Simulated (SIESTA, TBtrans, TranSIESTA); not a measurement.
# Transport through CO in line between two Os chains (relaxed at zero bias, lead layers held), part 4 of 5

Aim: the current through CO in line between two Os chains (relaxed at zero bias, lead layers held) as the bias grows, with the potential solved under bias. The current runs along the third cell vector; the first and last atoms are layers of the leads.

SIESTA 5.4.2, TranSIESTA 5.4.2 and TBtrans 5.4.2; PBE, numerical atomic orbitals (DZP), PseudoDojo norm-conserving files converted to PSML; Green functions with half-infinite leads (the session's first sound run).

So far, transmission at the Fermi level: step 5 (transmission at zero bias) 0.973; step 7 (bias 0.3 V) 0.954. Also open channels of the lead: step 5 6.00.

## 9. Transmission and current under bias, case first run, bias 0.6 V

This step: PBE, numerical atomic orbitals (DZP), PseudoDojo norm-conserving files converted to PSML; open system by non-equilibrium Green functions (TBtrans 5.4.2).

Contents of TBT.fdf:

```
TS.Voltage 0.6 eV
%block TBT.k
  1 0 0 0.0
  0 1 0 0.0
  0 0 1 0.0
%endblock TBT.k
%block TBT.Contour.line
  from -2.0125 eV to 2.0125 eV
  delta 0.025 eV
  method mid-rule
%endblock TBT.Contour.line
TBT.T.Bulk true
TBT.DOS.Gf true
TBT.T.Eig 3
TBT.Elecs.Eta 0.0001 eV
TBT.DOS.A true
TBT.Current.Orb true
%include DEV.fdf
```

Launch:

```bash
$ OMP_NUM_THREADS=1 mpirun -n 4 tbtrans TBT.fdf > main.tbt0.6.out
```

Output:

```text
[set-up: chosen lines alone; mixer, timer, moment and ruler lines and repeats of a warning are left out throughout]
                           *  WELCOME TO TBtrans  *
reinit: Reading from file TBT.fdf
reinit: System Label: DEV
tbt: Number of transport k-points = 1
tbt: Electronic temperature (reference)             =  300.0000 K
tbt: Voltage                                        =    0.6000 Volts
tbt:           >> Electrodes <<
tbt: >> Left
tbt:   Chemical shift                               =    0.300000 eV
tbt:   Electronic temperature                       =  300.000000 K
[...]
tbt:   Chemical shift                               =   -0.300000 eV
tbt:   Electronic temperature                       =  300.000000 K
tbt:   Electrode self-energy imaginary Eta          =  0.1000E-03 eV
ts:              >> TBtrans contour <<
 Left principal cell is perfect!
 Right principal cell is perfect!
Region (6): [A]-device
  [ 5 -- 10 ]
  [ 1 -- 4 ]
  [ 5 -- 8 ]
  [ 11 -- 14 ]
  [ 7 -- 10 ]
Region (2): [TRI] device region
tbt: [memory] sum of electrode and sparse: 1.281 MB
tbt: Estimated file size of DEV.TBT.nc: 5.225 MB
[...]
Currents (ensure entire Fermi function window):
Left -> Right, V [V] / I [A]: 0.600000     V / 0.219461E-04 A
Left -> Right, V [V] / P [W]: 0.600000     V / -.660931E-05 W
```

The job ended after 2.6 s (4 MPI ranks of Arm Neoverse V2, shared host; peak memory 0.18 GiB).

One spin; bias 0.6 V. Transmission against energy, zero at the mean Fermi level:

| energy (eV) | transmission |
| --- | --- |
| -2.000 | 0.972 |
| -1.900 | 1.03 |
| -1.800 | 1.07 |
| -1.700 | 1.10 |
| -1.600 | 1.12 |
| -1.500 | 1.13 |
| -1.450 | 1.13 |
| -1.400 | 1.13 |
| -1.300 | 1.13 |
| -1.200 | 1.12 |
| -1.100 | 1.10 |
| -1.000 | 1.08 |
| -0.900 | 1.06 |
| -0.800 | 1.04 |
| -0.700 | 1.02 |
| -0.600 | 1.01 |
| -0.500 | 0.991 |
| -0.400 | 0.976 |
| -0.300 | 0.964 |
| -0.200 | 0.953 |
| -0.100 | 0.944 |
| 0.000 | 0.939 |
| 0.100 | 0.937 |
| 0.200 | 0.938 |
| 0.300 | 0.944 |
| 0.400 | 0.955 |
| 0.500 | 0.969 |
| 0.600 | 0.988 |
| 0.700 | 1.01 |
| 0.800 | 1.04 |
| 0.900 | 1.07 |
| 1.000 | 1.10 |
| 1.100 | 1.13 |
| 1.200 | 1.16 |
| 1.300 | 1.19 |
| 1.400 | 1.21 |
| 1.500 | 1.23 |
| 1.525 | 1.24 |
| 1.600 | 1.22 |
| 1.700 | 1.24 |
| 1.800 | 1.24 |
| 1.900 | 1.24 |
| 2.000 | 1.23 |

The current is 43.9 μA for both spins, so I/V is 0.944 G0. TBtrans prints one spin, half of that.

## 10. The open system under bias, case first run, bias 0.9 V

This step: PBE, numerical atomic orbitals (DZP), PseudoDojo norm-conserving files converted to PSML; open system by non-equilibrium Green functions (TranSIESTA 5.4.2).

The bias moves on to 0.9 V from the last converged density.

Contents of DEV.fdf:

```
SystemLabel DEV
NumberOfAtoms 14
NumberOfSpecies 3
%block ChemicalSpeciesLabel
  1 76 Os
  2 6 C
  3 8 O
%endblock ChemicalSpeciesLabel
LatticeConstant 1.0 Ang
%block LatticeVectors
  9.000000 0.000000 0.000000
  0.000000 9.000000 0.000000
  0.000000 0.000000 29.626900
%endblock LatticeVectors
AtomicCoordinatesFormat Ang
%block AtomicCoordinatesAndAtomicSpecies
  4.500000 4.500000 1.140000 1
  4.500000 4.500000 3.420000 1
  4.500000 4.500000 5.700000 1
  4.500000 4.500000 7.980000 1
  4.500000 4.500000 10.142804 1
  4.500000 4.500000 12.379856 1
  4.500000 4.500000 14.177936 2
  4.500000 4.500000 15.393354 3
  4.500000 4.500000 17.323839 1
  4.500000 4.500000 19.470920 1
  4.500000 4.500000 21.646900 1
  4.500000 4.500000 23.926900 1
  4.500000 4.500000 26.206900 1
  4.500000 4.500000 28.486900 1
%endblock AtomicCoordinatesAndAtomicSpecies
XC.Functional GGA
XC.Authors PBE
PAO.BasisSize DZP
PAO.EnergyShift 0.01 Ry
PAO.SplitNorm 0.15
Mesh.Cutoff 300 Ry
ElectronicTemperature 300 K
Spin non-polarized
MaxSCFIterations 120
SCF.MustConverge true
SCF.DM.Tolerance 0.002
SCF.H.Tolerance 0.03 eV
TS.SCF.DM.Tolerance 0.0001
TS.SCF.H.Tolerance 3.675e-04 Ry
SCF.Mixer.Method Pulay
SCF.Mixer.Weight 0.1
SCF.Mixer.History 4
WriteMullikenPop 1
%block kgrid.MonkhorstPack
  1 0 0 0.0
  0 1 0 0.0
  0 0 6 0.0
%endblock kgrid.MonkhorstPack
%block TS.Elecs
  Left
  Right
%endblock TS.Elecs
%block TS.Elec.Left
  HS ELEC.TSHS
  DM-init bulk
  chemical-potential Left
  semi-inf-direction -A3
  electrode-position 1
  bulk true
  Eta 0.0001 eV
  Out-of-core true
  tbt.Out-of-core false
%endblock TS.Elec.Left
%block TS.Elec.Right
  HS ELEC.TSHS
  DM-init bulk
  chemical-potential Right
  semi-inf-direction +A3
  electrode-position end -1
  bulk true
  Eta 0.0001 eV
  Out-of-core true
  tbt.Out-of-core false
%endblock TS.Elec.Right
%block TS.ChemPots
  Left
  Right
%endblock TS.ChemPots
%block TS.ChemPot.Left
  mu V/2
  contour.eq
    begin
      C-Left
      T-Left
    end
%endblock TS.ChemPot.Left
%block TS.Contour.C-Left
  part circle
  from -110.0 eV + V/2 to -10 kT + V/2
  points 40
  method g-legendre
%endblock TS.Contour.C-Left
%block TS.Contour.T-Left
  part tail
  from prev to inf
  points 10
  method g-fermi
%endblock TS.Contour.T-Left
%block TS.ChemPot.Right
  mu -V/2
  contour.eq
    begin
      C-Right
      T-Right
    end
%endblock TS.ChemPot.Right
%block TS.Contour.C-Right
  part circle
  from -110.0 eV - V/2 to -10 kT - V/2
  points 40
  method g-legendre
%endblock TS.Contour.C-Right
%block TS.Contour.T-Right
  part tail
  from prev to inf
  points 10
  method g-fermi
%endblock TS.Contour.T-Right
TS.Elecs.Neglect.Principal true
TS.Contours.Eq.Pole 2.5 eV
%block TS.Contours.nEq
  neq
%endblock TS.Contours.nEq
%block TS.Contour.nEq.neq
  part line
  from -|V|/2 - 5 kT to |V|/2 + 5 kT
  delta 0.02 eV
  method mid-rule
%endblock TS.Contour.nEq.neq
SaveElectrostaticPotential true
DM.UseSaveDM true
SolutionMethod transiesta
TS.Voltage 0.9 eV
TS.SCF.dQ.Converge false
TS.Contours.nEq.Eta 0.005 eV
```

Launch:

```bash
$ OMP_NUM_THREADS=1 mpirun -n 4 siesta DEV.fdf > main.scf0.9.out
```

Output:

```text
[...]
initatomlists: Number of atoms, orbitals, and projectors:     14   254   405
siesta: k-grid: Number of k-points = 4
ts: Voltage                                         =    0.9000 Volts
Attempting to read DM, EDM from TSDE file... Succeeded...
InitMesh: MESH = 96 x 96 x 320 = 2949120
[...]
iscf     Eharris(eV)        E_KS(eV)     FreeEng(eV)     dDmax    Ef(eV) dHmax(eV)
[...]
ts-scf:   16   -40914.550155   -40914.552735   -40914.552735  0.000338 -4.233181  0.017976
ts-q:    73.228    62.869     0.985    62.869     0.981  0.633E-01
[...]
ts-q:    73.229    62.869     0.985    62.869     0.981  0.643E-01
ts-scf:   19   -40914.558207   -40914.555141   -40914.555141  0.000056 -4.233181  0.002137
[...]
SCF Convergence by DM+H criterion
max |DM_out - DM_in|         :     0.0000558271
max |H_out - H_in|      (eV) :     0.0021372116
     Q(TS) - Q(dev)          :     0.0643290527
SCF cycle converged after 19 iterations
Total charge                  [Q]  :    202.06433
Excess charge                [dQ]  :  6.43291E-02
siesta:         Total =  -33569.590277
siesta:         Fermi =      -4.233181
dhscf: Vacuum level (max, mean) =    0.541632    0.068839 eV
Job completed
```

Elapsed: 18 s, on 4 MPI ranks; peak memory 1.1 GiB.

Electrostatic, mean over the points within 1.5 Å of the atoms' projections. The potential energy less that at 0 V, bias 0.9 V by z:

| z (Å) | potential energy less that at 0 V, bias 0.9 V (eV) |
| --- | --- |
| 0 | 0.450 |
| 1 | 0.441 |
| 2 | 0.433 |
| 3 | 0.425 |
| 4 | 0.418 |
| 5 | 0.412 |
| 6 | 0.409 |
| 7 | 0.414 |
| 8 | 0.428 |
| 9 | 0.389 |
| 10 | 0.458 |
| 11 | 0.370 |
| 12 | 0.417 |
| 13 | 0.392 |
| 14 | 0.315 |
| 15 | 0.105 |
| 16 | -0.0758 |
| 17 | -0.439 |
| 18 | -0.406 |
| 19 | -0.385 |
| 20 | -0.431 |
| 21 | -0.443 |
| 22 | -0.436 |
| 23 | -0.416 |
| 24 | -0.413 |
| 25 | -0.416 |
| 26 | -0.423 |
| 27 | -0.431 |
| 28 | -0.439 |
| 29 | -0.448 |

The open region is not held to a fixed charge; it ends 0.064 electron over neutrality, which can shift levels.

## 11. Transmission and current under bias, case first run, bias 0.9 V

This step: PBE, numerical atomic orbitals (DZP), PseudoDojo norm-conserving files converted to PSML; open system by non-equilibrium Green functions (TBtrans 5.4.2).

Edit TBT.fdf of step 9 so:

```diff
@@ -1,2 +1,2 @@
-TS.Voltage 0.6 eV
+TS.Voltage 0.9 eV
 %block TBT.k
```

Launch:

```bash
$ OMP_NUM_THREADS=1 mpirun -n 4 tbtrans TBT.fdf > main.tbt0.9.out
```

Output:

```text
[set-up: chosen lines alone; mixer, timer, moment and ruler lines and repeats of a warning are left out throughout]
                           *  WELCOME TO TBtrans  *
reinit: Reading from file TBT.fdf
reinit: System Label: DEV
tbt: Number of transport k-points = 1
tbt: Electronic temperature (reference)             =  300.0000 K
tbt: Voltage                                        =    0.9000 Volts
tbt:           >> Electrodes <<
tbt: >> Left
tbt:   Chemical shift                               =    0.450000 eV
tbt:   Electronic temperature                       =  300.000000 K
[...]
tbt:   Chemical shift                               =   -0.450000 eV
tbt:   Electronic temperature                       =  300.000000 K
tbt:   Electrode self-energy imaginary Eta          =  0.1000E-03 eV
ts:              >> TBtrans contour <<
 Left principal cell is perfect!
 Right principal cell is perfect!
Region (6): [A]-device
  [ 5 -- 10 ]
  [ 1 -- 4 ]
  [ 5 -- 8 ]
  [ 11 -- 14 ]
  [ 7 -- 10 ]
Region (2): [TRI] device region
tbt: [memory] sum of electrode and sparse: 1.281 MB
tbt: Estimated file size of DEV.TBT.nc: 5.225 MB
[...]
Currents (ensure entire Fermi function window):
Left -> Right, V [V] / I [A]: 0.900000     V / 0.327580E-04 A
Left -> Right, V [V] / P [W]: 0.900000     V / -.148708E-04 W
```

Elapsed: 2.6 s, on 4 MPI ranks; peak memory 0.19 GiB.

One spin; bias 0.9 V. The transmission by energy, zero at the mean Fermi level:

energy (eV), transmission and a bar from the least value:
```
   -2.000       0.96 ###
   -1.900       1.02 #######
   -1.800       1.07 ############
   -1.700       1.11 ###############
   -1.600       1.14 ##################
   -1.500       1.16 ###################
   -1.400       1.16 ###################
   -1.300       1.16 ###################
   -1.200       1.15 ##################
   -1.100       1.13 #################
   -1.000       1.11 ###############
   -0.900       1.08 #############
   -0.800       1.06 ###########
   -0.700       1.04 #########
   -0.600       1.01 #######
   -0.500       0.99 ######
   -0.400       0.98 ####
   -0.300       0.96 ###
   -0.200       0.95 ##
   -0.100       0.94 #
    0.000       0.93 
    0.100       0.92 
    0.200       0.92 
    0.300       0.93 
    0.400       0.93 #
    0.500       0.95 ##
    0.600       0.97 ###
    0.700       0.99 #####
    0.800       1.02 ########
    0.900       1.05 ##########
    1.000       1.08 #############
    1.100       1.12 ################
    1.200       1.15 ###################
    1.300       1.19 ######################
    1.400       1.23 ########################
    1.500       1.26 ###########################
    1.600       1.28 #############################
    1.700       1.29 #############################
    1.800       1.29 ##############################
    1.900       1.30 ##############################
    2.000       1.29 #############################
```

The current is 65.5 μA for both spins, so I/V is 0.940 G0. TBtrans prints one spin, half of that.

## 12. Transmission and current under bias, case first run, bias 1.2 V

The self-consistent run for this step, of the same form as before, is left out; it ended after 22 cycles with 0.065 electron out of balance.

Edit TBT.fdf of step 11 so:

```diff
@@ -1,2 +1,2 @@
-TS.Voltage 0.9 eV
+TS.Voltage 1.2 eV
 %block TBT.k
```

Launch:

```bash
$ OMP_NUM_THREADS=1 mpirun -n 4 tbtrans TBT.fdf > main.tbt1.2.out
```

Output:

```text
[set-up: chosen lines alone; mixer, timer, moment and ruler lines and repeats of a warning are left out throughout]
                           *  WELCOME TO TBtrans  *
reinit: Reading from file TBT.fdf
reinit: System Label: DEV
tbt: Number of transport k-points = 1
tbt: Electronic temperature (reference)             =  300.0000 K
tbt: Voltage                                        =    1.2000 Volts
tbt:           >> Electrodes <<
tbt: >> Left
tbt:   Chemical shift                               =    0.600000 eV
tbt:   Electronic temperature                       =  300.000000 K
[...]
tbt:   Chemical shift                               =   -0.600000 eV
tbt:   Electronic temperature                       =  300.000000 K
tbt:   Electrode self-energy imaginary Eta          =  0.1000E-03 eV
ts:              >> TBtrans contour <<
 Left principal cell is perfect!
 Right principal cell is perfect!
Region (6): [A]-device
  [ 5 -- 10 ]
  [ 1 -- 4 ]
  [ 5 -- 8 ]
  [ 11 -- 14 ]
  [ 7 -- 10 ]
Region (2): [TRI] device region
tbt: [memory] sum of electrode and sparse: 1.281 MB
tbt: Estimated file size of DEV.TBT.nc: 5.225 MB
[...]
Currents (ensure entire Fermi function window):
Left -> Right, V [V] / I [A]:  1.20000     V / 0.438047E-04 A
Left -> Right, V [V] / P [W]:  1.20000     V / -.266635E-04 W
```

Wall time 2.6 s (4 MPI ranks); peak memory 0.19 GiB.

One spin; bias 1.2 V. Transmission against energy, zero at the mean Fermi level:

| energy (eV) | transmission |
| --- | --- |
| -2.000 | 0.925 |
| -1.900 | 0.993 |
| -1.800 | 1.04 |
| -1.700 | 1.10 |
| -1.600 | 1.14 |
| -1.500 | 1.16 |
| -1.400 | 1.18 |
| -1.350 | 1.18 |
| -1.300 | 1.18 |
| -1.200 | 1.17 |
| -1.100 | 1.15 |
| -1.000 | 1.13 |
| -0.900 | 1.10 |
| -0.800 | 1.08 |
| -0.700 | 1.05 |
| -0.600 | 1.02 |
| -0.500 | 0.998 |
| -0.400 | 0.977 |
| -0.300 | 0.958 |
| -0.200 | 0.943 |
| -0.100 | 0.930 |
| 0.000 | 0.921 |
| 0.100 | 0.915 |
| 0.200 | 0.912 |
| 0.300 | 0.914 |
| 0.400 | 0.921 |
| 0.500 | 0.932 |
| 0.600 | 0.949 |
| 0.700 | 0.974 |
| 0.800 | 0.999 |
| 0.900 | 1.03 |
| 1.000 | 1.07 |
| 1.100 | 1.11 |
| 1.200 | 1.15 |
| 1.300 | 1.19 |
| 1.400 | 1.23 |
| 1.500 | 1.27 |
| 1.600 | 1.31 |
| 1.700 | 1.33 |
| 1.800 | 1.35 |
| 1.825 | 1.35 |
| 1.900 | 1.33 |
| 2.000 | 1.32 |

The current is 87.6 μA for both spins, so I/V is 0.942 G0. TBtrans prints one spin, half of that. By hand: Landauer's sum over the window from -0.6 to 0.6 eV: T at five even points is 1.02, 0.958, 0.921, 0.914, 0.949, Simpson's rule gives a mean of 0.942, and I ≈ 77.48 µS × 0.942 × 1.2 V = 87.6 μA, with sharp Fermi edges.

## 13. The I-V curve, case first run

This step: PBE, numerical atomic orbitals (DZP), PseudoDojo norm-conserving files converted to PSML; open system by non-equilibrium Green functions (SIESTA post-processed).

The currents of all voltages are gathered, beside the estimate that a fixed zero-bias T(E) would give.

Table of current through one cell, both spins by bias:

| bias (V) | self-consistent (μA) | from the zero-bias transmission (μA) |
| --- | --- | --- |
| 0.000 | 0 | 0 |
| 0.300 | 22.2 | 22.7 |
| 0.600 | 43.9 | 45.5 |
| 0.900 | 65.5 | 68.6 |
| 1.200 | 87.6 | 92.1 |

## 14. Self-consistent junction under bias, case bias reversed, bias -0.3 V

This step: PBE, numerical atomic orbitals (DZP), PseudoDojo norm-conserving files converted to PSML; open system by non-equilibrium Green functions (TranSIESTA 5.4.2).

The bias is reversed, starting again from a zero-bias density: -0.3 V.

Edit DEV.fdf of step 10 so:

```diff
@@ -138,3 +138,3 @@
 SolutionMethod transiesta
-TS.Voltage 0.9 eV
+TS.Voltage -0.3 eV
 TS.SCF.dQ.Converge false
```

Launch:

```bash
$ OMP_NUM_THREADS=1 mpirun -n 4 siesta DEV.fdf > reverse.scf-0.3.out
```

Output:

```text
[...]
initatomlists: Number of atoms, orbitals, and projectors:     14   254   405
siesta: k-grid: Number of k-points = 4
ts: Voltage                                         =   -0.3000 Volts
Attempting to read DM, EDM from TSDE file... Succeeded...
InitMesh: MESH = 96 x 96 x 320 = 2949120
[...]
iscf     Eharris(eV)        E_KS(eV)     FreeEng(eV)     dDmax    Ef(eV) dHmax(eV)
[...]
ts-scf:   28   -40914.492542   -40914.491652   -40914.491652  0.000080 -4.233181  0.008678
ts-q:    73.212    62.869     0.985    62.869     0.997  0.628E-01
[...]
ts-q:    73.212    62.869     0.985    62.869     0.997  0.629E-01
ts-scf:   31   -40914.495103   -40914.494221   -40914.494221  0.000050 -4.233181  0.001375
[...]
SCF Convergence by DM+H criterion
max |DM_out - DM_in|         :     0.0000502515
max |H_out - H_in|      (eV) :     0.0013748843
     Q(TS) - Q(dev)          :     0.0628848355
SCF cycle converged after 31 iterations
Total charge                  [Q]  :    202.06288
Excess charge                [dQ]  :  6.28848E-02
siesta:         Total =  -33569.529357
siesta:         Fermi =      -4.233181
dhscf: Vacuum level (max, mean) =    0.281761    0.049777 eV
Job completed
```

The job ended after 24 s (4 MPI ranks; peak memory 1.1 GiB).

The potential energy less that at 0 V, bias -0.3 V oscillates, so the rows of the table below give means over windows of 2.41 Å about each position, cut where the curve ends. Its maxima inside the range that stand out by 2 % of the span (Å: eV): 6.1: -0.136, 9.1: -0.130, 11.5: -0.112, 17.3: 0.170, 19.5: 0.157, 21.5: 0.148. Its minima: 8.0: -0.143, 10.1: -0.152, 12.4: -0.172, 18.6: 0.118, 20.4: 0.140, 24.0: 0.137.

Electrostatic, mean over the points within 1.5 Å of the atoms' projections. Table of potential energy less that at 0 V, bias -0.3 V by z; means over each step:

| z (Å) | potential energy less that at 0 V, bias -0.3 V (eV) |
| --- | --- |
| 1.21 | -0.147 |
| 3.62 | -0.140 |
| 6.03 | -0.137 |
| 8.44 | -0.138 |
| 10.85 | -0.131 |
| 13.26 | -0.125 |
| 15.67 | 0.0159 |
| 18.08 | 0.139 |
| 20.48 | 0.146 |
| 22.90 | 0.140 |
| 25.30 | 0.140 |
| 27.72 | 0.145 |

The open region is not held to a fixed charge; it ends 0.063 electron over neutrality, which can shift levels.

(Part 4 of 5 ends here.)

[Logs are printed without paths, hosts, clocks, repeated set-up lines and the standing remarks that a program may print on its own settings, such as how far it seeks lower states.]

[Hosts, paths, dates, database ids (printed as entryN), source tags and the programs' standing remarks are cut or masked in the printed files.]

[The hand estimate by Mott's formula is printed only where it lies within 25 % of the full integral.]
